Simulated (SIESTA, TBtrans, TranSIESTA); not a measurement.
# Green-function transport: 7 atomic layers of ZnSe(001), Se-terminated, between Ag(100) leads (relaxed at zero bias, lead layers held)

Aim: how much does the transmission of 7 atomic layers of ZnSe(001), Se-terminated, between Ag(100) leads (relaxed at zero bias, lead layers held) hang on the level of theory, and what does each level cost? The current runs along the third cell vector; the first and last atoms are layers of the leads.

Calculated with SIESTA 5.4.2, TranSIESTA 5.4.2 and TBtrans 5.4.2; PBE, numerical atomic orbitals (DZP), PseudoDojo norm-conserving files converted to PSML; other levels are named step by step, in the first sound run; inputs show where later runs differ.

This is a report of a sequence of runs, with most program output left out.

## (1) Starting point

The cell holds 33 atoms: 26 Ag, 4 Se and 3 Zn. Cell: a = 4.150 Å, b = 4.150 Å, c = 36.884 Å, α = 90.0°, β = 90.0°, γ = 90.0°. Regions: left electrode layer, 8 atoms (8 Ag); scattering region, 17 atoms (10 Ag, 4 Se and 3 Zn); right electrode layer, 8 atoms (8 Ag). The structure's axis is c.

## (2) Relaxing the channel

The cell was put together by a script, and a conductance hangs on how the channel binds, so the channel relaxes first, in a cell of fixed length. The input lists the atoms that are held; the electrode layers are among them, since they must match the electrode run.

Input file RELAX.fdf:

```
SystemLabel RELAX
NumberOfAtoms 33
NumberOfSpecies 3
%block ChemicalSpeciesLabel
  1 47 Ag
  2 34 Se
  3 30 Zn
%endblock ChemicalSpeciesLabel
LatticeConstant 1.0 Ang
%block LatticeVectors
  4.150000 0.000000 0.000000
  0.000000 4.150000 0.000000
  0.000000 0.000000 36.883981
%endblock LatticeVectors
AtomicCoordinatesFormat Ang
%block AtomicCoordinatesAndAtomicSpecies
  0.000000 0.000000 1.037500 1
  2.075000 2.075000 1.037500 1
  2.075000 0.000000 3.112500 1
  0.000000 2.075000 3.112500 1
  0.000000 0.000000 5.187500 1
  2.075000 2.075000 5.187500 1
  2.075000 0.000000 7.262500 1
  0.000000 2.075000 7.262500 1
  0.000000 0.000000 9.337500 1
  2.075000 2.075000 9.337500 1
  2.075000 0.000000 11.412500 1
  0.000000 2.075000 11.412500 1
  0.000000 0.000000 13.186556 2
  2.075000 0.000000 14.592534 3
  2.075000 2.075000 15.998512 2
  0.000000 2.075000 17.404490 3
  0.000000 0.000000 18.810468 2
  2.075000 0.000000 20.216447 3
  2.075000 2.075000 21.622425 2
  2.075000 0.000000 23.396481 1
  0.000000 2.075000 23.396481 1
  0.000000 0.000000 25.471481 1
  2.075000 2.075000 25.471481 1
  2.075000 0.000000 27.546481 1
  0.000000 2.075000 27.546481 1
  0.000000 0.000000 29.621481 1
  2.075000 2.075000 29.621481 1
  2.075000 0.000000 31.696481 1
  0.000000 2.075000 31.696481 1
  0.000000 0.000000 33.771481 1
  2.075000 2.075000 33.771481 1
  2.075000 0.000000 35.846481 1
  0.000000 2.075000 35.846481 1
%endblock AtomicCoordinatesAndAtomicSpecies
XC.Functional GGA
XC.Authors PBE
PAO.BasisSize DZP
PAO.EnergyShift 0.01 Ry
PAO.SplitNorm 0.15
Mesh.Cutoff 250 Ry
ElectronicTemperature 800 K
Spin non-polarized
MaxSCFIterations 70
SCF.MustConverge true
SCF.DM.Tolerance 0.001
SCF.H.Tolerance 0.01 eV
SCF.Mixer.Method Pulay
SCF.Mixer.Weight 0.05
SCF.Mixer.History 10
WriteMullikenPop 1
%block kgrid.MonkhorstPack
  4 0 0 0.0
  0 4 0 0.0
  0 0 1 0.0
%endblock kgrid.MonkhorstPack
Diag.ParallelOverK true
MD.TypeOfRun Broyden
MD.Steps 16
MD.MaxForceTol 0.08 eV/Ang
MD.MaxDispl 0.15 Ang
Geometry.Must.Converge false
WriteForces true
WriteMDXmol true
%block Geometry.Constraints
  atom [1 -- 8]
  atom [26 -- 33]
%endblock Geometry.Constraints
```

On the command line:

```bash
$ OMP_NUM_THREADS=1 mpirun -n 4 siesta RELAX.fdf > relax.out
```

Elapsed: 6.1 min, on 4 MPI ranks of Arm Neoverse V1, shared host; peak memory 1.2 GiB.

Relaxation path:

```tsv
step	energy less that of the first step (eV)
1	0.0000
2	-0.0257
3	-0.0895
4	-0.0545
5	-0.1064
6	-0.1093
```

The atoms that moved most (Å):

```tsv
atom	dx	dy	dz	length
Ag11	0.000	0.000	-0.115	0.115
Ag20	0.000	0.000	0.114	0.114
Zn18	0.000	0.000	-0.061	0.061
Zn14	0.000	0.000	0.054	0.054
Se19	0.000	0.000	-0.046	0.046
Se13	0.000	0.000	0.042	0.042
Se17	0.000	0.000	-0.028	0.028
Se15	0.000	0.000	0.026	0.026
```

Final coordinates:

```xyz
33
Lattice="4.1500 0.0000 0.0000 0.0000 4.1500 0.0000 0.0000 0.0000 36.8840" Properties=species:S:1:pos:R:3 pbc="T T T"
Ag    0.0000    0.0000    1.0375
Ag    2.0750    2.0750    1.0375
Ag    2.0750    0.0000    3.1125
Ag    0.0000    2.0750    3.1125
Ag    0.0000    0.0000    5.1875
Ag    2.0750    2.0750    5.1875
Ag    2.0750    0.0000    7.2625
Ag    0.0000    2.0750    7.2625
Ag    0.0000    0.0000    9.3341
Ag    2.0750    2.0750    9.3234
Ag    2.0750    0.0000   11.2977
Ag    0.0000    2.0750   11.4286
Se    0.0000    0.0000   13.2282
Zn    2.0750    0.0000   14.6463
Se    2.0750    2.0750   16.0241
Zn    0.0000    2.0750   17.4031
Se    0.0000    0.0000   18.7823
Zn    2.0750    0.0000   20.1551
Se    2.0750    2.0750   21.5763
Ag    2.0750    0.0000   23.5102
Ag    0.0000    2.0750   23.3837
Ag    0.0000    0.0000   25.4898
Ag    2.0750    2.0750   25.4803
Ag    2.0750    0.0000   27.5612
Ag    0.0000    2.0750   27.5592
Ag    0.0000    0.0000   29.6215
Ag    2.0750    2.0750   29.6215
Ag    2.0750    0.0000   31.6965
Ag    0.0000    2.0750   31.6965
Ag    0.0000    0.0000   33.7715
Ag    2.0750    2.0750   33.7715
Ag    2.0750    0.0000   35.8465
Ag    0.0000    2.0750   35.8465
```

Numbers from this step:

```yaml
free_energy: -139897.0470 eV
fermi_energy: -2.250 eV
orbitals: 623
largest_force_component_on_a_free_atom: 0.07589 eV/Å
geometry_steps: 7
```

The path lists 6 of the run's 7 geometries; the energy of the last one is missing from the table. From the first geometry to the last the energy changes by -0.114 eV.

## (3) The electrode

This step: PBE, numerical atomic orbitals (DZP), PseudoDojo norm-conserving files converted to PSML; periodic bulk run (SIESTA 5.4.2).

System of this step: principal layer of the lead. The structure is cubic, space group Fm-3m (No. 225). Conventional cell: a = 4.150 Å, b = 4.150 Å, c = 4.150 Å, α = 90.00°, β = 90.00°, γ = 90.00°. Nearest to Ag lie 12 Ag at 2.93 Å.

The half-infinite leads enter through self-energies, which come from the Hamiltonian of one bulk principal layer. This run also gives the lead's Fermi level, to which the junction is matched.

Input file ELEC.fdf:

```
SystemLabel ELEC
NumberOfAtoms 8
NumberOfSpecies 3
%block ChemicalSpeciesLabel
  1 47 Ag
  2 34 Se
  3 30 Zn
%endblock ChemicalSpeciesLabel
LatticeConstant 1.0 Ang
%block LatticeVectors
  4.150000 0.000000 0.000000
  0.000000 4.150000 0.000000
  0.000000 0.000000 8.300000
%endblock LatticeVectors
AtomicCoordinatesFormat Ang
%block AtomicCoordinatesAndAtomicSpecies
  0.000000 0.000000 1.037500 1
  2.075000 2.075000 1.037500 1
  2.075000 0.000000 3.112500 1
  0.000000 2.075000 3.112500 1
  0.000000 0.000000 5.187500 1
  2.075000 2.075000 5.187500 1
  2.075000 0.000000 7.262500 1
  0.000000 2.075000 7.262500 1
%endblock AtomicCoordinatesAndAtomicSpecies
XC.Functional GGA
XC.Authors PBE
PAO.BasisSize DZP
PAO.EnergyShift 0.01 Ry
PAO.SplitNorm 0.15
Mesh.Cutoff 300 Ry
ElectronicTemperature 300 K
Spin non-polarized
MaxSCFIterations 200
SCF.MustConverge true
SCF.DM.Tolerance 0.0001
SCF.H.Tolerance 0.001 eV
SCF.Mixer.Method Pulay
SCF.Mixer.Weight 0.05
SCF.Mixer.History 10
WriteMullikenPop 1
%block kgrid.MonkhorstPack
  6 0 0 0.0
  0 6 0 0.0
  0 0 12 0.0
%endblock kgrid.MonkhorstPack
Diag.ParallelOverK true
TS.HS.Save true
TS.DE.Save true
```

On the command line:

```bash
$ OMP_NUM_THREADS=1 mpirun -n 4 siesta ELEC.fdf > dzp.lead.out
```

Run time: 27 s. Hardware: 4 MPI ranks; peak memory 0.83 GiB.

Numbers from this step:

* free energy: -33737.1020 eV
* Fermi energy: -2.106 eV
* orbitals: 152
* largest coupling past the next principal layer: 0 eV

SIESTA lists orbital radii in bohr. The longest on the lead's atoms, 6.90 bohr, is 3.65 Å, so two such orbitals overlap up to 7.30 Å; the nearest atoms of layers two apart are 10.58 Å apart. The projectors of the pseudopotentials let the Hamiltonian reach a little farther than the overlap.

A principal layer may touch only the next one. The stored Hamiltonian has no element past the next layer.

## (4) The junction at zero bias

This step: PBE, numerical atomic orbitals (DZP), PseudoDojo norm-conserving files converted to PSML; open system by non-equilibrium Green functions (TranSIESTA 5.4.2).

System of this step: 7 atomic layers of ZnSe(001), Se-terminated, between Ag(100) leads as built, then relaxed. The cell holds 33 atoms: 26 Ag, 4 Se and 3 Zn. Cell: a = 4.150 Å, b = 4.150 Å, c = 36.884 Å, α = 90.0°, β = 90.0°, γ = 90.0°. Regions: left electrode layer, 8 atoms (8 Ag); scattering region, 17 atoms (10 Ag, 4 Se and 3 Zn); right electrode layer, 8 atoms (8 Ag). The structure's axis is c.

Now the junction itself. A periodic cycle gives a start, then the density is found from Green functions with open boundaries, summed on a complex contour that starts below the deepest valence shell.

Input file DEV.fdf:

```
SystemLabel DEV
NumberOfAtoms 33
NumberOfSpecies 3
%block ChemicalSpeciesLabel
  1 47 Ag
  2 34 Se
  3 30 Zn
%endblock ChemicalSpeciesLabel
LatticeConstant 1.0 Ang
%block LatticeVectors
  4.150000 0.000000 0.000000
  0.000000 4.150000 0.000000
  0.000000 0.000000 36.883981
%endblock LatticeVectors
AtomicCoordinatesFormat Ang
%block AtomicCoordinatesAndAtomicSpecies
  0.000000 0.000000 1.037500 1
  2.075000 2.075000 1.037500 1
  2.075000 0.000000 3.112500 1
  0.000000 2.075000 3.112500 1
  0.000000 0.000000 5.187500 1
  2.075000 2.075000 5.187500 1
  2.075000 0.000000 7.262500 1
  0.000000 2.075000 7.262500 1
  0.000000 -0.000000 9.334108 1
  2.075000 2.075000 9.323414 1
  2.075000 -0.000000 11.297720 1
  0.000000 2.075000 11.428636 1
  -0.000000 0.000000 13.228227 2
  2.075000 -0.000000 14.646314 3
  2.075000 2.075000 16.024069 2
  0.000000 2.075000 17.403095 3
  0.000000 -0.000000 18.782281 2
  2.075000 -0.000000 20.155118 3
  2.075000 2.075000 21.576282 2
  2.075000 -0.000000 23.510236 1
  -0.000000 2.075000 23.383666 1
  -0.000000 -0.000000 25.489825 1
  2.075000 2.075000 25.480348 1
  2.075000 0.000000 27.561249 1
  -0.000000 2.075000 27.559191 1
  0.000000 0.000000 29.621481 1
  2.075000 2.075000 29.621481 1
  2.075000 0.000000 31.696481 1
  0.000000 2.075000 31.696481 1
  0.000000 0.000000 33.771481 1
  2.075000 2.075000 33.771481 1
  2.075000 0.000000 35.846481 1
  0.000000 2.075000 35.846481 1
%endblock AtomicCoordinatesAndAtomicSpecies
XC.Functional GGA
XC.Authors PBE
PAO.BasisSize DZP
PAO.EnergyShift 0.01 Ry
PAO.SplitNorm 0.15
Mesh.Cutoff 300 Ry
ElectronicTemperature 300 K
Spin non-polarized
MaxSCFIterations 200
SCF.MustConverge true
SCF.DM.Tolerance 0.002
SCF.H.Tolerance 0.03 eV
TS.SCF.DM.Tolerance 0.0001
TS.SCF.H.Tolerance 2.205e-04 Ry
SCF.Mixer.Method Pulay
SCF.Mixer.Weight 0.05
SCF.Mixer.History 10
WriteMullikenPop 1
%block kgrid.MonkhorstPack
  6 0 0 0.0
  0 6 0 0.0
  0 0 2 0.0
%endblock kgrid.MonkhorstPack
%block TS.Elecs
  Left
  Right
%endblock TS.Elecs
%block TS.Elec.Left
  HS ELEC.TSHS
  DM-init bulk
  chemical-potential Left
  semi-inf-direction -A3
  electrode-position 1
  bulk true
  Eta 0.0001 eV
  Out-of-core true
  tbt.Out-of-core false
%endblock TS.Elec.Left
%block TS.Elec.Right
  HS ELEC.TSHS
  DM-init bulk
  chemical-potential Right
  semi-inf-direction +A3
  electrode-position end -1
  bulk true
  Eta 0.0001 eV
  Out-of-core true
  tbt.Out-of-core false
%endblock TS.Elec.Right
%block TS.ChemPots
  Left
  Right
%endblock TS.ChemPots
%block TS.ChemPot.Left
  mu V/2
  contour.eq
    begin
      C-Left
      T-Left
    end
%endblock TS.ChemPot.Left
%block TS.Contour.C-Left
  part circle
  from -150.0 eV + V/2 to -10 kT + V/2
  points 40
  method g-legendre
%endblock TS.Contour.C-Left
%block TS.Contour.T-Left
  part tail
  from prev to inf
  points 10
  method g-fermi
%endblock TS.Contour.T-Left
%block TS.ChemPot.Right
  mu -V/2
  contour.eq
    begin
      C-Right
      T-Right
    end
%endblock TS.ChemPot.Right
%block TS.Contour.C-Right
  part circle
  from -150.0 eV - V/2 to -10 kT - V/2
  points 40
  method g-legendre
%endblock TS.Contour.C-Right
%block TS.Contour.T-Right
  part tail
  from prev to inf
  points 10
  method g-fermi
%endblock TS.Contour.T-Right
TS.Elecs.Neglect.Principal true
TS.Contours.Eq.Pole 2.5 eV
%block TS.Contours.nEq
  neq
%endblock TS.Contours.nEq
%block TS.Contour.nEq.neq
  part line
  from -|V|/2 - 5 kT to |V|/2 + 5 kT
  delta 0.02 eV
  method mid-rule
%endblock TS.Contour.nEq.neq
Diag.ParallelOverK true
SaveElectrostaticPotential true
DM.UseSaveDM true
SolutionMethod transiesta
TS.Voltage 0 eV
TS.SCF.dQ.Converge false
TS.Contours.nEq.Eta 0.005 eV
```

On the command line:

```bash
$ OMP_NUM_THREADS=1 mpirun -n 4 siesta DEV.fdf > dzp.scf0.out
```

The job ended after 9.3 min (4 MPI ranks; peak memory 1.4 GiB).

Numbers from this step:

```
orbitals                         : 623
excess charge of the open region : 0.00366 e
```

The open region is not held to a fixed charge; it ends 0.0037 electron over neutrality, which is small.

## (5) T(E) at 0 V

This step: PBE, numerical atomic orbitals (DZP), PseudoDojo norm-conserving files converted to PSML; open system by non-equilibrium Green functions (TBtrans 5.4.2).

T(E) comes from the Green function of the saved Hamiltonian with both leads attached, energy by energy.

Input file TBT.fdf:

```
TS.Voltage 0 eV
%block TBT.k
  12 0 0 0.0
  0 12 0 0.0
  0 0 1 0.0
%endblock TBT.k
%block TBT.Contour.line
  from -0.62 eV to 0.62 eV
  delta 0.04 eV
  method mid-rule
%endblock TBT.Contour.line
TBT.T.Bulk true
TBT.DOS.Gf true
TBT.T.Eig 0
TBT.Elecs.Eta 0.0001 eV
%include DEV.fdf
```

On the command line:

```bash
$ OMP_NUM_THREADS=1 mpirun -n 4 tbtrans TBT.fdf > dzp.tbt0.out
```

Wall time 4 min (4 MPI ranks); peak memory 0.22 GiB.

Numbers from this step:

* transmission at the Fermi level: 0.01483
* open channels of the lead: 1.840
* conductance: 0.01486 G₀
* conductance per area: 6.69e12 S/m²

One spin. The transmission by energy, zero at the Fermi level:

```tsv
energy (eV)	transmission
-0.600	0.0245
-0.560	0.0217
-0.520	0.0202
-0.480	0.0192
-0.440	0.0183
-0.400	0.0176
-0.360	0.0170
-0.320	0.0166
-0.280	0.0161
-0.240	0.0158
-0.200	0.0155
-0.160	0.0153
-0.120	0.0151
-0.080	0.0150
-0.040	0.0149
0.000	0.0148
0.040	0.0148
0.080	0.0149
0.120	0.0149
0.160	0.0150
0.200	0.0155
0.240	0.0158
0.280	0.0162
0.320	0.0166
0.360	0.0172
0.400	0.0178
0.440	0.0185
0.480	0.0192
0.520	0.0201
0.560	0.0210
0.600	0.0221
```

At the mean Fermi level; k in fractions of b1, b2. Transmission by k, the first 40 of 74 rows:

```tsv
k1	k2	weight	t
-0.4167	0	0.01389	0.05283
-0.3333	0	0.01389	0.04175
-0.25	0	0.01389	0.03254
-0.1667	0	0.01389	7.80e-4
-0.08333	0	0.01389	0.1047
0	0	0.006944	0.3158
0.5	0	0.006944	0.05652
-0.4167	0.08333	0.01389	0.02472
-0.3333	0.08333	0.01389	0.02032
-0.25	0.08333	0.01389	0.01428
-0.1667	0.08333	0.01389	1.19e-4
-0.08333	0.08333	0.01389	0.0281
0	0.08333	0.01389	0.1049
0.08333	0.08333	0.01389	0.0281
0.1667	0.08333	0.01389	1.19e-4
0.25	0.08333	0.01389	0.01428
0.3333	0.08333	0.01389	0.02032
0.4167	0.08333	0.01389	0.02472
0.5	0.08333	0.01389	0.02507
-0.4167	0.1667	0.01389	0.002041
-0.3333	0.1667	0.01389	0.002017
-0.25	0.1667	0.01389	0.001375
-0.1667	0.1667	0.01389	0.00129
-0.08333	0.1667	0.01389	1.20e-4
0	0.1667	0.01389	7.89e-4
0.08333	0.1667	0.01389	1.20e-4
0.1667	0.1667	0.01389	0.00129
0.25	0.1667	0.01389	0.001375
0.3333	0.1667	0.01389	0.002017
0.4167	0.1667	0.01389	0.002041
0.5	0.1667	0.01389	0.00152
-0.4167	0.25	0.01389	8.29e-4
-0.3333	0.25	0.01389	6.30e-4
-0.25	0.25	0.01389	1.82e-4
-0.1667	0.25	0.01389	0.001403
-0.08333	0.25	0.01389	0.01423
0	0.25	0.01389	0.03219
0.08333	0.25	0.01389	0.01423
0.1667	0.25	0.01389	0.001403
0.25	0.25	0.01389	1.82e-4
```

Mulliken DOS an atom, one spin over height of the atomic layer and energy from the Fermi level.

Values in states/eV, 22 rows by 12 columns, each cell a mean:
```
0.115 0.100 0.067 0.027 0.020 0.009 0.020 0.027 0.067 0.095 0.123 0.132
0.113 0.099 0.068 0.026 0.020 0.009 0.020 0.026 0.067 0.094 0.120 0.127
0.107 0.096 0.068 0.026 0.020 0.009 0.020 0.025 0.069 0.100 0.121 0.118
0.111 0.097 0.069 0.025 0.020 0.008 0.020 0.025 0.069 0.096 0.134 0.155
0.123 0.101 0.071 0.025 0.020 0.008 0.020 0.024 0.070 0.099 0.144 0.176
0.120 0.100 0.072 0.024 0.020 0.008 0.020 0.024 0.071 0.095 0.126 0.138
0.111 0.097 0.072 0.023 0.020 0.007 0.020 0.023 0.072 0.093 0.119 0.121
0.107 0.095 0.073 0.023 0.020 0.007 0.020 0.023 0.073 0.092 0.116 0.114
0.106 0.094 0.074 0.023 0.020 0.007 0.020 0.022 0.075 0.092 0.116 0.114
0.112 0.096 0.076 0.022 0.021 0.007 0.021 0.022 0.076 0.095 0.124 0.122
0.117 0.098 0.078 0.022 0.021 0.007 0.021 0.022 0.078 0.096 0.127 0.126
0.120 0.099 0.079 0.022 0.022 0.007 0.022 0.022 0.080 0.095 0.128 0.126
0.121 0.099 0.081 0.022 0.022 0.007 0.022 0.022 0.082 0.095 0.128 0.125
0.122 0.099 0.083 0.022 0.023 0.007 0.023 0.022 0.083 0.095 0.128 0.122
0.120 0.099 0.084 0.021 0.023 0.007 0.023 0.021 0.085 0.095 0.128 0.118
0.118 0.098 0.087 0.021 0.024 0.007 0.024 0.021 0.088 0.098 0.130 0.118
0.125 0.102 0.089 0.021 0.025 0.007 0.025 0.021 0.090 0.104 0.141 0.135
0.128 0.102 0.091 0.021 0.026 0.007 0.026 0.021 0.093 0.105 0.145 0.149
0.125 0.100 0.094 0.021 0.027 0.007 0.027 0.021 0.096 0.101 0.139 0.144
0.119 0.098 0.099 0.021 0.029 0.007 0.029 0.021 0.101 0.095 0.128 0.126
0.114 0.106 0.149 0.022 0.033 0.008 0.031 0.022 0.109 0.112 0.137 0.136
0.106 0.102 0.152 0.022 0.035 0.008 0.034 0.022 0.134 0.108 0.123 0.119
```
Columns: height of the atomic layer (Å) from 9.33 to 27.6 (not evenly spaced); rows upwards: energy from the Fermi level (eV) from -0.6 to 0.6.

One spin. Open channels of the lead against energy, zero at the Fermi level:

```tsv
energy (eV)	open channels of the lead
-0.600	1.67
-0.560	1.70
-0.480	1.76
-0.440	1.76
-0.360	1.81
-0.320	1.81
-0.240	1.78
-0.200	1.84
-0.160	1.84
-0.080	1.84
-0.040	1.84
0.000	1.84
0.040	1.84
0.080	1.84
0.160	1.78
0.200	1.81
0.240	1.87
0.320	1.92
0.360	1.98
0.440	1.87
0.480	1.87
0.560	1.92
0.600	1.92
```

One spin; device region. Density of states, device against energy, zero at the Fermi level; read off at these points:

```tsv
energy (eV)	density of states, device (states/eV)
-0.600	1.39
-0.560	1.84
-0.520	1.39
-0.480	1.43
-0.440	1.50
-0.400	1.53
-0.360	1.55
-0.320	1.53
-0.280	1.41
-0.240	1.38
-0.200	1.39
-0.160	1.39
-0.120	1.39
-0.080	1.39
-0.040	1.39
0.000	1.39
0.040	1.37
0.080	1.36
0.120	1.29
0.160	1.28
0.200	1.29
0.240	1.31
0.280	1.35
0.320	1.42
0.360	1.50
0.400	1.60
0.440	1.27
0.480	1.33
0.520	1.33
0.560	1.36
0.600	1.37
```

The conductance is 0.0149 G0. By hand: With G0 = 2e²/h = 77.48 µS, G = 0.0149 × 77.48 µS = 1.15 µS, a resistance of 868 kΩ a cell. Per area that is a resistance of 0.150 Ω µm². The largest transmission lies at normal incidence, 0.32.

## (6) Self-consistent junction, 0 V, case periodic cell

This step: PBE, numerical atomic orbitals (DZP), PseudoDojo norm-conserving files converted to PSML; periodic run of the junction (SIESTA 5.4.2).

Changed here: periodic cell. A periodic run needs no contour and no self-energies in its cycle; at zero bias it agrees with the open one where the leads screen well.

DEV.fdf, as its differences from that of step 4:

```diff
@@ -60,6 +60,4 @@
 SCF.MustConverge true
-SCF.DM.Tolerance 0.002
-SCF.H.Tolerance 0.03 eV
-TS.SCF.DM.Tolerance 0.0001
-TS.SCF.H.Tolerance 2.205e-04 Ry
+SCF.DM.Tolerance 0.0001
+SCF.H.Tolerance 0.001 eV
 SCF.Mixer.Method Pulay
@@ -157,5 +155,3 @@
 DM.UseSaveDM true
-SolutionMethod transiesta
-TS.Voltage 0 eV
-TS.SCF.dQ.Converge false
-TS.Contours.nEq.Eta 0.005 eV
+SolutionMethod diagon
+TS.HS.Save true
```

On the command line:

```bash
$ OMP_NUM_THREADS=1 mpirun -n 4 siesta DEV.fdf > periodic.scf0.out
```

Wall time 5.7 min (4 MPI ranks); peak memory 1.4 GiB.

Counted from each run's Fermi level, the end layer's on-site energies lie 0.026 eV from those of the bulk electrode, a small step on average.

## (7) Transmission at zero bias, case periodic cell

This step: PBE, numerical atomic orbitals (DZP), PseudoDojo norm-conserving files converted to PSML; Hamiltonian of the periodic cell between leads' self-energies (TBtrans 5.4.2).

TBT.fdf, as its differences from that of step 5:

```diff
@@ -1,2 +1,3 @@
 TS.Voltage 0 eV
+TBT.HS DEV.TSHS
 %block TBT.k
```

On the command line:

```bash
$ OMP_NUM_THREADS=1 mpirun -n 4 tbtrans TBT.fdf > periodic.tbt0.out
```

Run time: 3.9 min. Hardware: 4 MPI ranks; peak memory 0.22 GiB.

One spin. Table of transmission by energy, zero at the Fermi level:

```tsv
energy (eV)	transmission
-0.600	0.0367
-0.560	0.0244
-0.520	0.0219
-0.480	0.0204
-0.440	0.0193
-0.400	0.0185
-0.360	0.0178
-0.320	0.0172
-0.280	0.0167
-0.240	0.0163
-0.200	0.0159
-0.160	0.0156
-0.120	0.0154
-0.080	0.0152
-0.040	0.0150
0.000	0.0149
0.040	0.0148
0.080	0.0148
0.120	0.0148
0.160	0.0148
0.200	0.0152
0.240	0.0155
0.280	0.0158
0.320	0.0161
0.360	0.0167
0.400	0.0172
0.440	0.0178
0.480	0.0184
0.520	0.0191
0.560	0.0199
0.600	0.0208
```

The conductance is 0.0149 G0, within 0.5 % of that of the case PBE, DZP. Per area that is a resistance of 0.149 Ω µm².

[end of part 1 of 2]

[Logs are printed without paths, hosts, clocks, repeated set-up lines and the standing remarks that a program may print on its own settings, such as how far it seeks lower states.]

[Hosts, paths, dates, database ids (printed as entryN), source tags and the programs' standing remarks are cut or masked in the printed files.]
